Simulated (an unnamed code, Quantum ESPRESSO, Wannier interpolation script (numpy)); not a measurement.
# free-standing square Pd monolayer, spacing 2.74 A: intrinsic Hall effects, part 2 of 3

How large a transverse current does the Berry curvature of free-standing square Pd monolayer, spacing 2.74 A drive, and how does it follow the filling?

unnamed code; PBE, plane waves, spinors with spin–orbit coupling; Wannier interpolation.

So far. Step 2 (The state with spin–orbit coupling): The run ends ferromagnetic, in the typed pattern. Step 3 (The Wannier set): The run wrote the overlaps, projections and energies for the next step.

### 4. Interpolation on dense meshes

Level of this step: Wannier interpolation of PBE plane-wave DFT on spinors with spin-orbit coupling, norm-conserving fully relativistic potentials; rigid bands, intrinsic parts; majority spin along the axis (Wannier interpolation script (numpy)).

The Berry curvature peaks sharply where spin–orbit coupling splits states near the Fermi energy, so the sum is repeated on finer meshes, and a temperature smooths the occupation step.

A script picks the subspace from the projections, lowers the spread by a short descent, and takes spin and orbital operators from the orthonormalised projections. Pairs of states closer than 0.02 eV are damped in the spin and orbital sums (the key broadening serves the optics alone). Meshes are rounded to multiples of the Wannier mesh, and the results are averaged over the point group, which imposes its zeros and equalities. The tops of the windows are set anew from the energies on the Wannier mesh. The key l_leaves_out drops the listed p shells from the orbital operator. The cell holds 14.0 Å along the normal, vacuum included. Logs give S/cm of that cell; tables and results give the sheet's conductance, and components with a current or field along the normal have no meaning. The axis is that of the majority spin, which the programs print as a positive magnetization.

Input file berry.in:

```
seed = w
model = projections
fermi_energy = -2.12758
temperature = 300
threads = 2
electrons = 10
moments = 0.000 -0.000 0.351
meshes = 60 60 1  125 125 1  190 190 1
reduce_mesh = true
outer_window = -5.95 35.75
frozen_window = -5.95 0.87
subspace_iterations = 15
spread_steps = 150
start = atomic
l_leaves_out = 2  # p shells of the metals
broadening = 0.1
plane = -0.5 -0.5 -0.0  1 0 0  0 1 0
plane_points = 61
node_window = 0.2
node_mesh = 14
tight_binding_limit = true
bands_file = bands.tsv
path = 0 0 0  0 0.5 0  0.5 0.5 0  0 0 0
check_window = 1.5
```

Run with:

```
python berry.py berry.in
```

What it wrote:

```text
Wannier interpolation of Berry-phase quantities

 bands 126, functions 18, k-points 25 (5 5 1), neighbours 6
 states in the outer window: 104 to 117; frozen: 10 to 14
 subspace: Omega_I = 14.8896 A^2 after 15 iterations; least singular value of the projections 5.16e-02; spread descent 29 steps; share on the trial orbitals 0.9214
 total spread 24.3094 A^2
   n      centre (A)                     spread (A^2)
   1    0.0000    0.0000    7.0000     1.8556
   2    0.0000    0.0000    7.0000     1.8561
   3    0.0000    0.0000    7.0000     2.2933
   4    0.0000    0.0000    7.0000     2.3041
   5    0.0000    0.0000    7.0000     2.1062
   6    0.0000    0.0000    7.0000     2.1254
[...]
sums are averaged over 16 operations of the point group (8 with time reversal)
 Fermi level of the model for 10 electrons at 300 K: -2.1165 eV (+11 meV from the typed one)

 bands on the path within 1.5 eV of the Fermi level: miss against the run's own, r.m.s. 5.0 meV, largest 24 meV (613 levels)
 model ready after 3 s

 anomalous Hall conductivity at the Fermi level (S/cm)
   mesh            T = 0: yz          zx          xy    |  T: yz          zx          xy       seconds   points summed
   60   60    1          0.0         0.0       176.4  |         0.0         0.0       173.6       0.9      3600
  125  125    1          0.0         0.0       193.6  |         0.0         0.0       173.8       0.6      2275
  190  190    1          0.0         0.0       190.7  |         0.0         0.0       173.7       1.3      5250
 mesh 60 60 1: spin Hall z:xy x:yz y:zx     -28.7      -0.7       1.9; orbital     -78.9    -219.8    -323.6; Nernst   0.000   0.000  -0.206
 mesh 125 125 1: spin Hall z:xy x:yz y:zx     -28.5      -0.8       1.9; orbital     -78.7    -219.8    -323.5; Nernst   0.000   0.000  -0.202
 mesh 190 190 1: spin Hall z:xy x:yz y:zx     -28.6      -0.8       1.9; orbital     -78.8    -219.9    -323.6; Nernst   0.000   0.000  -0.203
 without the off-diagonal position elements, mesh 125 125 1, at T:         0.0         0.0       173.2
 largest part removed by the averaging on the shifted mesh 60 60 1 (noise of model and mesh): ahc 0, shc 0, ohc 1

 at the Fermi level, T = 300 K: states below 10.000, density of states 2.675 /eV a cell
 anomalous Nernst conductivity yz zx xy (A/(m K)):     0.000     0.000    -0.203
 plasma energies xx yy zz (eV):    2.927    2.927    0.000
 spin moment of the model (muB):    0.000    0.000    0.357
 orbital moment about the atoms (muB):   0.0000   0.0000   0.0757
 spin Hall conductivity ((hbar/e) S/cm); rows current, columns field
   x         0.0        0.0        0.0
             0.0        0.0       -0.8
             0.0       -1.9        0.0
   y         0.0        0.0        0.8
             0.0        0.0        0.0
             1.9        0.0        0.0
   z         0.0      -28.6        0.0
            28.6        0.0        0.0
             0.0        0.0        0.0
 orbital (atom-centred) Hall conductivity ((hbar/e) S/cm); rows current, columns field
   x         0.0        0.0        0.0
             0.0        0.0     -219.9
             0.0      323.6        0.0
   y         0.0        0.0      219.9
             0.0        0.0        0.0
          -323.6        0.0        0.0
   z         0.0      -78.8        0.0
            78.8        0.0        0.0
             0.0        0.0        0.0
[...]
curvature map on 61 x 61 points: largest |Omega| x y z (A^2)        0.0        0.0       45.8

 touching points of neighbouring bands within 0.2 eV: 12 found (0 s; the search isn't exhaustive)
    k (fractional)              lower band  E-EF (eV)  Chern number
   0.0832  -0.2723   0.0000       11      -0.036 line or unresolved
  -0.2723   0.0832   0.0000       11      -0.036 line or unresolved
  -0.0623   0.2969   0.0000       11       0.042 line or unresolved
   0.2969  -0.0623   0.0000       11       0.042 line or unresolved
   0.1636   0.0059   0.0000       11       0.049 line or unresolved
   0.0058   0.1636   0.0000       11       0.049 line or unresolved
   0.2253   0.0987   0.0000       11      -0.124 line or unresolved
   0.0987   0.2253   0.0000       11      -0.124 line or unresolved
  -0.0720  -0.1841   0.0000       11      -0.061 line or unresolved
  -0.1841  -0.0720   0.0000       11      -0.061 line or unresolved
   0.0206  -0.1651   0.0000       11       0.039 line or unresolved
  -0.1651   0.0206   0.0000       11       0.039 line or unresolved

 done after 7 s
```

The job ended after 7 s (2 threads of Arm Neoverse V2, shared host; peak memory 0.23 GiB; 10 s of CPU time).

The model follows the run's bands within 1.5 eV of the Fermi energy to 5.0 meV r.m.s. and 24 meV at worst, inside the 50 and 400 meV that were set as limits.

Wannier model against the run's bands. The electronic bands at the labelled points (eV, zero at the Fermi level of the self-consistent run; # counts the bands kept):

```
          point     #7     #8     #9    #10    #11   #12   #13   #14
              Γ  -0.43  -0.30  -0.15  -0.11   0.17  0.36  2.44  2.48
0.47 of the way  -0.69  -0.58  -0.57  -0.32  -0.14  0.08  6.37  6.44
              X  -0.55  -0.41  -0.13   0.17   2.69  2.73  5.34  5.50
0.53 of the way  -0.86  -0.79  -0.25  -0.06   5.38  5.46  5.94  6.08
              M  -0.27  -0.09   0.91   1.17   7.54  7.60  7.99  8.05
0.47 of the way  -1.13  -0.92  -0.76  -0.70   0.96  1.09  9.80  9.89
              Γ  -0.43  -0.30  -0.15  -0.11   0.17  0.36  2.44  2.48
```

The same for DFT:

```
point     #7     #8     #9    #10   #11   #12   #13   #14
    Γ  -0.43  -0.30  -0.15  -0.11  0.17  0.36  2.44  2.48
    X  -0.55  -0.41  -0.13   0.17  2.67  2.71  5.14  5.29
    M  -0.27  -0.09   0.91   1.18  7.14  7.22  7.57  7.65
    Γ  -0.43  -0.30  -0.15  -0.11  0.17  0.36  2.44  2.48
```

On the meshes from coarse to fine the Hall conductance at 300 K reads 0.627, 0.628 and 0.628 e²/h. The last step changes it by under 1 %, so at the Fermi energy the sum has settled for this model.

On the meshes from coarse to fine the spin Hall component z:xy at 300 K reads -0.104, -0.103 and -0.103 (hbar/e) e²/h. The value is small.

T = 300 K, mesh [190, 190, 1]. Table of anomalous Hall conductivity, xy by shift of the Fermi energy, zero at the neutral filling:

```
shift of the Fermi energy (eV)  anomalous Hall conductivity, xy (e²/h)
                         -1.50                                  -0.636
                         -1.40                                  -0.425
                         -1.35                                  -0.476
                         -1.25                                   -0.18
                         -1.20                                  -0.187
                         -1.10                                  -0.795
                         -1.00                                   -1.45
                         -0.95                                   -1.26
                         -0.85                                   0.979
                         -0.75                                    1.38
                         -0.70                                   0.396
                         -0.60                                  -0.907
                         -0.55                                  -0.304
                         -0.45                                   0.626
                         -0.35                                   0.344
                         -0.30                                  -0.473
                         -0.20                                   -1.22
                         -0.10                                   0.203
                         -0.05                                   0.523
                          0.00                                   0.628
                          0.05                                   0.617
                          0.10                                   0.503
                          0.20                                   0.186
                          0.30                                   0.067
                          0.35                                   0.048
                          0.45                                    0.03
                          0.55                                   0.023
                          0.60                                    0.02
                          0.70                                   0.017
                          0.75                                   0.016
                          0.85                                   0.014
                          0.95                                   0.013
                          1.00                                   0.013
                          1.10                                   0.013
                          1.20                                   0.013
                          1.25                                   0.012
                          1.35                                   0.012
                          1.40                                   0.011
                          1.50                                    0.01
```

T = 300 K, mesh [190, 190, 1]. Table of spin Hall conductivity, z:xy by shift of the Fermi energy, zero at the neutral filling:

```
shift of the Fermi energy (eV)  spin Hall conductivity, z:xy ((hbar/e) e²/h)
                         -1.50                                        -0.401
                         -1.40                                        -0.416
                         -1.30                                         0.053
                         -1.20                                         0.342
                         -1.10                                         0.674
                         -1.00                                          1.13
                         -0.90                                          1.33
                         -0.80                                          1.15
                         -0.65                                          1.69
                         -0.55                                         0.839
                         -0.45                                         0.546
                         -0.35                                         0.002
                         -0.25                                        -0.787
                         -0.15                                        -0.477
                         -0.05                                        -0.098
                          0.00                                        -0.103
                          0.05                                        -0.145
                          0.15                                        -0.122
                          0.25                                        -0.014
                          0.35                                         0.028
                          0.45                                         0.043
                          0.55                                          0.05
                          0.65                                         0.053
                          0.80                                         0.056
                          0.90                                         0.056
                          1.00                                         0.055
                          1.10                                         0.055
                          1.20                                         0.053
                          1.30                                         0.052
                          1.40                                          0.05
                          1.50                                         0.048
```

Sign(Ω) log10(1 + |Ω|/Å²), Ω along z of the filled states over k along [1.0, 0.0, 0.0] and k along [0.0, 1.0, 0.0].

Ten even steps from '0' (-1.02) to '9' (0.31), each cell a mean:
```
777779877777777777777778977777
777789777777777777777777987777
777897777777777777777777798777
889977777777689986777777779988
888777777764202202467777777888
777777777667755557766777777777
777777776777765567777677777777
777777667777874478777766777777
777776477778841148877774677777
777771367787300003787763177777
777794355541001100145553497777
777794355541001100145553497777
777771367787300003787763177777
777776477778841148877774677777
777777667777874478777766777777
777777776777765567777677777777
777777777667755557766777777777
888777777764202202467777777888
889977777777689986777777779988
777897777777777777777777798777
777789777777777777777777987777
777779877777777777777778977777
```
Columns: k along [1.0, 0.0, 0.0] from -0.5 to 0.5; rows upwards: k along [0.0, 1.0, 0.0] from -0.5 to 0.5.

[end of part 2 of 3]

[Logs and program files are shortened in this print: banners, set-up blocks, solver, clock and traceback lines can be left out without a mark of their own.]

[Logs are printed without paths, hosts, clocks, repeated set-up lines and the standing remarks that a program may print on its own settings, such as how far it seeks lower states.]

[Hosts, paths, dates, database ids (printed as entryN), source tags and the programs' standing remarks are cut or masked in the printed files.]

[Where a cell is said to come from a database of computed structures, the database is the Materials Project.]

[Lattice constants of own cells that a recipe calls measured were typed without a cited source.]

[This study's Quantum ESPRESSO runs used version 7.5.]
